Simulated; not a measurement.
# Carriers in GeF2 (invented, CdI2 type)

Aim: where do the bands of GeF2 (invented, CdI2 type) have their extrema, how heavy are electrons and holes, and what Seebeck coefficient follows?

Calculated with an electronic-structure code; DFT LDA, scalar-relativistic, plane waves, PAW.

### Step 1. The starting structure

It takes space group P-3m1 (No. 164, trigonal). Conventional cell: a = 2.913 Å, b = 2.913 Å, c = 5.279 Å, α = 90.00°, β = 90.00°, γ = 120.00°. Nearest to Ge lie 6 F at 2.06 Å. Nearest to F lie 3 Ge at 2.06 Å. Farther neighbours and most contacts between anions are not listed.

### Step 2. A first look on a coarse mesh

A coarse mesh with broad smearing shows cheaply whether there is a gap and how far the cell is from rest. The later settings follow from it.

File input.yaml:

```yaml
crystal:
  lattice:
    - [2.913278, 0.0, 0.0]
    - [-1.456639, 2.522973, 0.0]
    - [0.0, 0.0, 5.27868]
  atoms:
    - { symbol: Ge, position: [0.0, 0.0, 0.0] }
    - { symbol: F, position: [0.333333, 0.666667, 0.22531] }
    - { symbol: F, position: [0.666667, 0.333333, 0.77469] }
kpoints:
  mp_grid: { grid: [9, 9, 4] }
hamiltonian:
  xc: lda
scf:
  occupations: { method: gaussian, width: 0.1 }
output:
  forces: true
  stress: true
  eigenvalues: true
```

Command:

```bash
$ dft run input.yaml --threads 16 --pin off --max-ram 61440MiB --backend cuda --events-out ev --progress --plain --runs-dir out --max-vram 78GiB
```

Numbers of over 12 decimals in the logs are rounded to 6 here.

Output:

```text
Warning: the atoms were moved onto the symmetric positions of the space group found under crystal.symmetry.tolerance 1.0e-5 (fractional; no operation is sought that the atoms, as they stand in a round, miss by more than twice it, and no atom is moved by as much as it), and the run uses the moved positions. Before a round's move an operation carried an atom to 2.91e-6 Å from where it should land, the largest such dist [...]
Engine: dft, aarch64-unknown-linux-gnu
Pseudopotentials: kind: paw
Pseudopotential: Ge, paw, valence charge 14, recommended cutoff 420 eV (normal), Ge.paw
Pseudopotential: F, paw, valence charge 7, recommended cutoff 420 eV (normal), F.paw
Functional definition: SPW92
  exchange = slater_x
  correlation = pw_c
device memory: the entry about to start is reckoned to put 1.3 GiB on a device that reports 180.1 GiB free (of which the cap on the GPU budget leaves the run 78.0 GiB)
GPU FFT provider: cuFFT
GPU libraries: cuBLAS 13.8.1, cuFFT 12.4.0, cuSOLVER 12.3.2
GPU matrix products: emulated (plane waves: as basis.precision tells), large ones in fixed point in workspaces of 1.00 GiB
Crystal: 3 atoms, lattice volume = 38.799 Å³
Basis set: ecut = 420 eV, 749 PW (Γ)
Bands: 18, of which v1, the nominal top of the filled ones, is band 14 counted from 1 (13 counted from 0)
Symmetry: 12 space group operations
Space group: P-3m1 (ITA 164), of the structure as read, at distance tolerance 3.4e-5 Å
k-points: 43 of 324
Non-local potential: Ge, projectors of the file, l = 0: 2, l = 1: 2, l = 2: 3, l = 3: 1
Non-local potential: F, projectors of the file, l = 0: 2, l = 1: 2, l = 2: 1
PAW form: soft (Blöchl's): semilocal exchange-correlation on the pseudo side does not see the compensation charge
PAW frozen core: Ge, regenerated for the run's functional, and the local potential with it (the file was generated under x = pbe(κ = 0.804, μ = 0.219515), c = pbe(β = 0.066725))
PAW frozen core: F, regenerated for the run's functional, and the local potential with it (the file was generated under x = pbe(κ = 0.804, μ = 0.219515), c = pbe(β = 0.066725))
PAW one-centre angular grid: Ge, 590 points (default); XC on 64 Gauss nodes
PAW one-centre angular grid: F, 110 points (default); XC on 64 Gauss nodes
Initial density: superposition of atomic densities (neutral atoms: chi_scale 0, normalization atom), corrected by the library's trained network
Initial wavefunctions: pseudopotential atomic-orbital guess
GPU buffer pool allocated for 14400 grid points (all kernels)
GPU transforms: local potential and band sums: pruned to the plane-wave sphere, on 20×20×36
Functional: x = slater, c = lda
SCF iter   1: F=—  HF=-5801.666357 eV  |F-HF|=—  |Δ(HF+E_count)|=         —  Δρ=1.80e-2  dr2=9.94e-2  ethr=1.77e-3  ⟨swp⟩=5.2  Hψ=3700  notcnv=0
preconditioner: auto → none  [insulator: Δε(μ)=1.682 eV  Ē_g=21.776 eV  σ=0.100 eV  W_gap=1.00  n_scr=10 (ndim 8)  ℏωp=31.5 eV  f_vac=0.231  D(μ)=0.00/eV (n_scr^D=0)  ε∞_Penn≈3.1]
SCF iter   2: F=—  HF=-5801.647597 eV  |F-HF|=—  |Δ(HF+E_count)|=   1.88e-2  Δρ=1.26e-2  dr2=3.28e-2  ethr=3.55e-4  ⟨swp⟩=2.1  Hψ=1527  notcnv=0
SCF iter   3: F=—  HF=-5801.638429 eV  |F-HF|=—  |Δ(HF+E_count)|=   9.17e-3  Δρ=3.71e-3  dr2=1.90e-3  ethr=1.17e-4  ⟨swp⟩=2.1  Hψ=1218  notcnv=0
SCF iter   4: F=—  HF=-5801.638197 eV  |F-HF|=—  |Δ(HF+E_count)|=   2.32e-4  Δρ=4.85e-4  dr2=2.58e-5  ethr=6.77e-6  ⟨swp⟩=2.3  Hψ=1019  notcnv=0
SCF iter   5: F=—  HF=-5801.638242 eV  |F-HF|=—  |Δ(HF+E_count)|=   4.55e-5  Δρ=4.45e-5  dr2=3.61e-7  ethr=9.21e-8  ⟨swp⟩=2.2  Hψ=1294  notcnv=0
SCF iter   6: F=-5801.638242 eV  HF=-5801.638242 eV  |F-HF|=6.14e-8  |Δ(HF+E_count)|=   7.69e-8  Δρ=1.58e-5  dr2=5.77e-8  ethr=3.57e-10  ⟨swp⟩=6.8  Hψ=3765  notcnv=0
SCF 1 converged in 6 iterations: F = -5801.638242 eV  dr2 = 5.77e-8
  greatest PAW one-centre occupation: 0.999 electrons in one spin orbital (limit 2), on the Ge atom at site 0 (counted from 0), in its partial waves of l = 2
SCF converged after 6 iterations
Free energy (F): -5801.638242 eV
Harris-Foulkes:  -5801.638242 eV  (|F-HF|=6.14e-8)
Internal energy: -5801.638242 eV  (E = F + TS)
E sigma→0 (E₀):  -5801.638242 eV
Fermi energy:    7.796169 eV
--- Per-component energies (eV) ---
  E_band       = -243.315435
  E_kinetic    = 528.803872
  E_local      = -4152.601964  (includes V_loc(G=0)·N_el)
  E_nonlocal   = 567.751958
  E_hartree    = 1758.938321
  E_xc         = -234.147694
  E_vxc        = -270.526152  (∫ρ·V_xc dr)
  E_paw        = -2307.680865  (= ΣΔE_a)
  E_vpaw       = -434.638736  (= ΣTr[D̂ρ^β])
  E_aug_tail   = 0.004140  (compensation charges beyond the density's cutoff)
  E_ewald      = -1964.840839
  E_core_change = 2.134830  (= ΣΔE_core)
  E_smearing   = -0.000000  (= −TS)
  E_closure    = -0.000000  (closes the sum)
  Σ components = -5801.638242   (vs F -5801.638242, Δ=0.00e0)
--- Forces (eV/Å), atoms counted from 1 ---
  atom   1  Ge     0.00000000    -0.00000000     0.00000000
  atom   2  F      0.00000000    -0.00000000     2.52081141
  atom   3  F     -0.00000000     0.00000000    -2.52081141
  max |Σ_I F_I| component: 8.62e-27 eV/Å
--- Stress (GPa, compression-positive) ---
       39.448803      -0.000000       0.000000
        0.000000      39.448803       0.000000
        0.000000       0.000000      23.894359
  P = ⅓ Tr σ = 34.2640 GPa (342.640 kbar)
--- Band table (eV; the first three rows and the last of 43) ---
  k-point 0: bands = [... 10 lower, 1.2217, 1.2704, 1.2704, 4.0780, 9.2482, 13.8435, 15.3621, 15.3621]
  k-point 1: bands = [... 10 lower, 1.2119, 1.2805, 1.2805, 4.4489, 8.9565, 14.4097, 15.3532, 15.3532]
  k-point 2: bands = [... 10 lower, 1.2044, 1.2880, 1.2880, 4.8029, 8.6605, 15.2012, 15.3442, 15.3442]
  k-point 42: bands = [... 10 lower, -0.6480, 1.0582, 1.0582, 6.9278, 10.6443, 10.6443, 13.6933, 18.3886]
```

The job ended after 1.3 s (1 × NVIDIA GB200 with 16 threads of Arm Neoverse V2, shared host; peak memory 1 GiB).

A gap read on the k-mesh alone can miss the band edges.

This step gave:

```yaml
free_energy: -5801.6382 eV
pressure: 34.26 GPa
energy_per_atom: -1933.8794 eV
volume_per_atom: 12.93 Å³/atom
vbm_k: 0.3333, 0.3333, -0.5
cbm_k: 0, 0, -0.5
gap_on_the_ground_state_mesh: 1.733 eV
direct_gap_on_the_ground_state_mesh: 2.757 eV
```

Force by atom:

```tsv
atom	x (eV/Å)	y (eV/Å)	z (eV/Å)	size
Ge1	0.00	0.00	0.00	0.00
F2	0.00	0.00	2.52	2.52
F3	0.00	0.00	-2.52	2.52
```

The cell starts compressed (34.3 GPa), and the mesh shows a gap of 1.73 eV.

### Step 3. Rough relaxation

The start is far from rest, so a rough relaxation on the coarse mesh comes first.

input.yaml: that of step 2 with these lines changed.

```diff
@@ -19 +19,6 @@
   eigenvalues: true
+relax:
+  adjacent_minimum: "off"
+  f_tol: 0.05
+  max_steps: 80
+  cell: { stress_tol: 0.5 }
```

Output:

```text
[...]
Crystal: 3 atoms, lattice volume = 38.799 Å³
Basis set: ecut = 420 eV, 749 PW (Γ)
Bands: 18, of which v1, the nominal top of the filled ones, is band 14 counted from 1 (13 counted from 0)
Symmetry: 12 space group operations
[...]
k-points: 43 of 324
[...]
SCF 1 converged in 6 iterations: F = -5801.638242 eV  dr2 = 5.77e-8
[...]
relax step   2: F+E_penalty+E_count = -5802.38475827 eV  Δ(F+E_penalty+E_count) = -7.465e-1 eV  max|allowed force component| = 6.992e-1 eV/Å  Δτ_max = 0.0328 Å  P = +12.430 GPa  Ω = 42.775 Å³  energy of the carried Pulay correction = -2.085e-2 eV  (7 SCF iters, dr2 threshold 3.00e-7 eV, accepted)
[...]
SCF 4 converged in 6 iterations: F = -5802.662596 eV  dr2 = 9.51e-9
[...]
relax step   5: F+E_penalty+E_count = -5802.69917958 eV  Δ(F+E_penalty+E_count) = -3.658e-2 eV  max|allowed force component| = 1.693e-2 eV/Å  Δτ_max = 0.0499 Å  P = -0.724 GPa  Ω = 43.347 Å³  energy of the carried Pulay correction = -2.369e-2 eV  (6 SCF iters, dr2 threshold 3.00e-7 eV, accepted)
[...]
SCF 7 converged in 7 iterations: F = -5802.727132 eV  dr2 = 1.16e-10
[...]
relax step   8: F+E_penalty+E_count = -5802.90989864 eV  Δ(F+E_penalty+E_count) = -1.828e-1 eV  max|allowed force component| = 1.576e-2 eV/Å  Δτ_max = 0.0000 Å  P = +5.626 GPa  Ω = 40.705 Å³  stress off target by 8.22e0 GPa  SCF on the basis re-selected at this cell (its energy is not comparable with the rows above)  (7 SCF iters)
[...]
relax step  11: F+E_penalty+E_count = -5803.01449109 eV  Δ(F+E_penalty+E_count) = -9.796e-3 eV  max|allowed force component| = 6.955e-4 eV/Å  Δτ_max = 0.0207 Å  P = +0.035 GPa  Ω = 42.685 Å³  energy of the carried Pulay correction = -1.206e-2 eV  (6 SCF iters, dr2 threshold 3.00e-7 eV, accepted)
[...]
SCF 13 converged in 6 iterations: F = -5803.052997 eV  dr2 = 5.25e-9
[...]
iter 1 solved again at ethr=7.44e-8 eV; its pass at ethr=3.10e-3 eV (dr2=2.08e-5 eV) is discarded
SCF iter   1: F=—  HF=-5803.050627 eV  |F-HF|=—  |Δ(HF+E_count)|=         —  Δρ=5.58e-4  dr2=6.71e-6  ethr=7.44e-8  ⟨swp⟩=2.8  Hψ=5448  notcnv=0
[...]
SCF iter   2: F=—  HF=-5803.050702 eV  |F-HF|=—  |Δ(HF+E_count)|=   7.47e-5  Δρ=2.73e-4  dr2=1.92e-6  ethr=2.40e-8  ⟨swp⟩=2.7  Hψ=1135  notcnv=0
[...]
SCF iter   5: F=-5803.050822 eV  HF=-5803.050822 eV  |F-HF|=1.00e-11  |Δ(HF+E_count)|=   2.98e-8  Δρ=1.08e-6  dr2=1.01e-10  ethr=1.07e-11  ⟨swp⟩=4.0  Hψ=2537  notcnv=0
SCF 14 converged in 5 iterations: F = -5803.050822 eV  dr2 = 1.01e-10
relax step  14: F+E_penalty+E_count = -5803.05082229 eV  Δ(F+E_penalty+E_count) = +2.175e-3 eV  max|allowed force component| = 9.725e-3 eV/Å  Δτ_max = 0.0000 Å  P = +0.127 GPa  Ω = 41.941 Å³  stress off target by 3.40e-1 GPa  SCF on the basis re-selected at this cell (its energy is not comparable with the rows above)  (5 SCF iters)
basis re-selected at this cell: Δ(F+E_penalty+E_count) = +2.175e-3 eV, ΔP = +0.016 GPa vs the last step (what re-selecting the basis moved, of the pressure what is left beyond the Pulay correction that the steps carried, after the strain that the cell walked since its last selection, with what the two solves' SCF thresholds leave and, on support functions, any second-order correction that the steps lacked; it is no measure of the basis error at this ecutwfc). The dense FFT grid was sized anew with the basis: this SCF ran on 24×24×27 points, the steps before it on 24×24×30, so part of this shift can come from that change (see relax.cell in the input reference). [rest of the remark cut]
SCF converged after 5 iterations
Free energy (F): -5803.050822 eV
[...]
Internal energy: -5803.050822 eV  (E = F + TS)
E sigma→0 (E₀):  -5803.050822 eV
Fermi energy:    5.718400 eV
[...]
--- Forces (eV/Å), atoms counted from 1 ---
  atom   1  Ge     0.00000000    -0.00000000     0.00000000
  atom   2  F     -0.00000000    -0.00000000    -0.00972534
  atom   3  F      0.00000000     0.00000000     0.00972534
  max |Σ_I F_I| component: 2.78e-17 eV/Å
--- Stress (GPa, compression-positive) ---
        0.339803      -0.000000       0.000000
       -0.000000       0.339803       0.000000
        0.000000       0.000000      -0.299770
  P = ⅓ Tr σ = 0.1266 GPa (1.266 kbar)
--- Band table (eV; the first three rows and the last of 43) ---
  k-point 0: bands = [... 10 lower, 0.8909, 0.8909, 1.6399, 2.0803, 8.3033, 11.1740, 11.1740, 14.6852]
  k-point 1: bands = [... 10 lower, 0.8682, 0.8682, 1.0795, 2.8277, 7.4309, 11.1455, 11.1455, 16.5041]
  k-point 2: bands = [... 10 lower, 0.7855, 0.8070, 0.8070, 3.4117, 6.5907, 11.1202, 11.1202, 18.1778]
  k-point 42: bands = [... 10 lower, -0.0617, 1.8441, 1.8441, 4.8422, 8.8295, 10.6467, 10.6467, 15.7266]
--- Relaxed structure (11 steps of the walk, 11 accepted, 3 SCFs on fresh bases) ---
  F+E_penalty+E_count = -5803.05082229 eV   max|allowed force component| = 9.725e-3 eV/Å   (the final SCF, on the basis selected at the relaxed cell)
  cell:  # Å, volume = 41.9412 Å³
    - [3.508077, 0, -1.0853372833285127e-17]
    - [-1.754038, 3.038084, 5.426686416642553e-18]
    - [-1.9665641020352107e-17, 0, 3.935243]
  atoms:
    - { symbol: Ge, position: [0, 0, 0] }
    - { symbol: F, position: [0.333333, 0.666667, 0.239767] }
    - { symbol: F, position: [0.666667, 0.333333, 0.760233] }
```

The job ended after 7 s (1 × NVIDIA GB200 with 16 threads; peak memory 1.1 GiB).

Step by step:

```tsv
step	energy less that of the first step (eV)	largest force component (eV/Å)	pressure (GPa)	volume (Å³)
1	0.0000	2.5208	34.26	38.80
2	-0.7465	0.6992	12.43	42.77
3	-0.9699	0.0612	1.84	45.85
4	-1.0244	0.0474	-1.22	45.36
5	-1.0609	0.0169	-0.72	43.35
6	-1.0852	0.0181	0.21	41.28
7	-1.0889	0.0084	0.18	40.70
8	-1.2717	0.0158	5.63	40.70
9	-1.3710	0.0282	1.70	41.81
10	-1.3665	0.0205	-1.52	43.26
11	-1.3762	0.0007	0.04	42.69
12	-1.4053	0.0011	0.64	42.69
13	-1.4148	0.0103	0.11	41.94
14*	-1.4126	0.0097	0.13	41.94
```

Relaxation steps marked * repeat the geometry before them on a plane-wave basis chosen anew for their cell, so energy and pressure can jump there. The log counts 3 steps on a newly chosen plane-wave basis, not all of them marked here; energy and pressure can jump at such steps.

Forces are held to the 12 operations that the run works with; a distortion that breaks them can't arise in this run.

```tsv
cell as run	before	after	change
a (Å)	2.913	3.508	+20.4 %
b (Å)	2.913	3.508	+20.4 %
c (Å)	5.279	3.935	-25.5 %
volume (Å³/atom)	12.93	13.98	+8.1 %
```

The atoms that moved most (Å, as changes of fractional coordinates times the final cell):

```tsv
atom	dx	dy	dz	length
F3	0.000	0.000	-0.057	0.057
F2	0.000	0.000	0.057	0.057
```

The relaxed structure:

```cif
data_structure
_symmetry_space_group_name_H-M 'P 1'
_symmetry_Int_Tables_number 1
_cell_length_a 3.5081
_cell_length_b 3.5081
_cell_length_c 3.9352
_cell_angle_alpha 90.000
_cell_angle_beta 90.000
_cell_angle_gamma 120.000
_cell_volume 41.94
loop_
_atom_site_label
_atom_site_type_symbol
_atom_site_fract_x
_atom_site_fract_y
_atom_site_fract_z
_atom_site_occupancy
Ge1 Ge 0.00000 0.00000 0.00000 1
F2 F 0.33333 0.66667 0.23977 1
F3 F 0.66667 0.33333 0.76023 1
```

This step gave:

```
free energy                         : -5803.0508 eV
pressure                            : 0.1266 GPa
energy per atom                     : -1934.3503 eV
volume per atom                     : 13.98 Å³/atom
gap on the ground-state mesh        : 1.748 eV
direct gap on the ground-state mesh : 3.179 eV
```

The relaxation ends with a largest force component of 0.0097 eV/Å and a pressure of 0.13 GPa.

### Step 4. Relaxation

Band edges move by tens of meV for each per cent of volume, so cell and ions are relaxed before anything is read from the bands.

File input.yaml:

```yaml
crystal:
  lattice:
    - [3.5080767113, 0.0, 0.0]
    - [-1.7540383557, 3.0380835504, 0.0]
    - [0.0, 0.0, 3.9352432178]
  atoms:
    - { symbol: Ge, position: [0.0, 0.0, 0.0] }
    - { symbol: F, position: [0.3333333333, 0.6666666667, 0.2397667586] }
    - { symbol: F, position: [0.6666666667, 0.3333333333, 0.7602332414] }
kpoints:
  mp_grid: { grid: [9, 9, 8] }
hamiltonian:
  xc: lda
scf:
  occupations: { method: gaussian, width: 0.02 }
output:
  forces: true
  stress: true
  eigenvalues: true
relax:
  adjacent_minimum: "off"
  f_tol: 0.005
  max_steps: 80
  cell: { stress_tol: 0.05 }
```

Output:

```text
[...]
Crystal: 3 atoms, lattice volume = 41.941 Å³
Basis set: ecut = 420 eV, 823 PW (Γ)
Bands: 18, of which v1, the nominal top of the filled ones, is band 14 counted from 1 (13 counted from 0)
Symmetry: 12 space group operations
[...]
k-points: 81 of 648
[...]
--- Relaxed structure (5 steps of the walk, 5 accepted, 3 SCFs on fresh bases) ---
[...]
cell:  # Å, volume = 41.4214 Å³
    - [3.525707, 2.9012563487561338e-11, 0]
    - [-1.762853, 3.053351, 0]
    - [0, 0, 3.847705]
  atoms:
    - { symbol: Ge, position: [0, 0, 0] }
    - { symbol: F, position: [0.333333, 0.666667, 0.240239] }
    - { symbol: F, position: [0.666667, 0.333333, 0.759761] }
[key lines of the parts left out:]
SCF converged after 5 iterations
Free energy (F): -5803.052238 eV
Fermi energy:    5.830266 eV
P = ⅓ Tr σ = -0.0088 GPa (-0.088 kbar)
```

Elapsed: 4.9 s, on 1 × NVIDIA GB200 with 16 threads; peak memory 1 GiB.

Step by step:

```tsv
step	energy less that of the first step (eV)	largest force component (eV/Å)	pressure (GPa)	volume (Å³)
1	0.0000	0.0098	0.12	41.94
2	-0.0009	0.0063	-0.04	41.91
3	-0.0022	0.0028	-0.03	41.70
4	-0.0011	0.0026	-0.08	41.70
5	-0.0022	0.0017	-0.02	41.51
6	-0.0011	0.0016	-0.04	41.51
7	-0.0016	0.0004	0.00	41.42
8*	-0.0012	0.0004	-0.01	41.42
```

Relaxation steps marked * repeat the geometry before them on a plane-wave basis chosen anew for their cell, so energy and pressure can jump there. The log counts 3 steps on a newly chosen plane-wave basis, not all of them marked here; energy and pressure can jump at such steps.

Forces are held to the 12 operations that the run works with; a distortion that breaks them can't arise in this run.

```tsv
conventional cell, symmetrised	before	after	change
a (Å)	3.508	3.526	+0.5 %
b (Å)	3.508	3.526	+0.5 %
c (Å)	3.935	3.848	-2.2 %
volume (Å³/atom)	13.98	13.81	-1.2 %
```

The relaxed structure:

```xyz
3
Lattice="3.5257 0.0000 0.0000 -1.7629 3.0534 0.0000 0.0000 0.0000 3.8477" Properties=species:S:1:pos:R:3 pbc="T T T"
Ge    0.0000    0.0000    0.0000
F     0.0000    2.0356    0.9244
F     1.7629    1.0178    2.9233
```

Numbers from this step:

```
free energy                         : -5803.0522 eV
pressure                            : -0.008784 GPa
energy per atom                     : -1934.3507 eV
volume per atom                     : 13.81 Å³/atom
gap on the ground-state mesh        : 1.699 eV
direct gap on the ground-state mesh : 3.114 eV
```

The relaxation ends with a largest force component of 4.2e-4 eV/Å and a pressure of -0.01 GPa.

(Part 1 of 3 ends here.)

[Launcher and loader lines and one remark on files are left out of these logs.]

[Logs are printed without paths, hosts, clocks, repeated set-up lines and the standing remarks that a program may print on its own settings, such as how far it seeks lower states.]

[Hosts, paths, dates, database ids (printed as entryN), source tags and the programs' standing remarks are cut or masked in the printed files.]
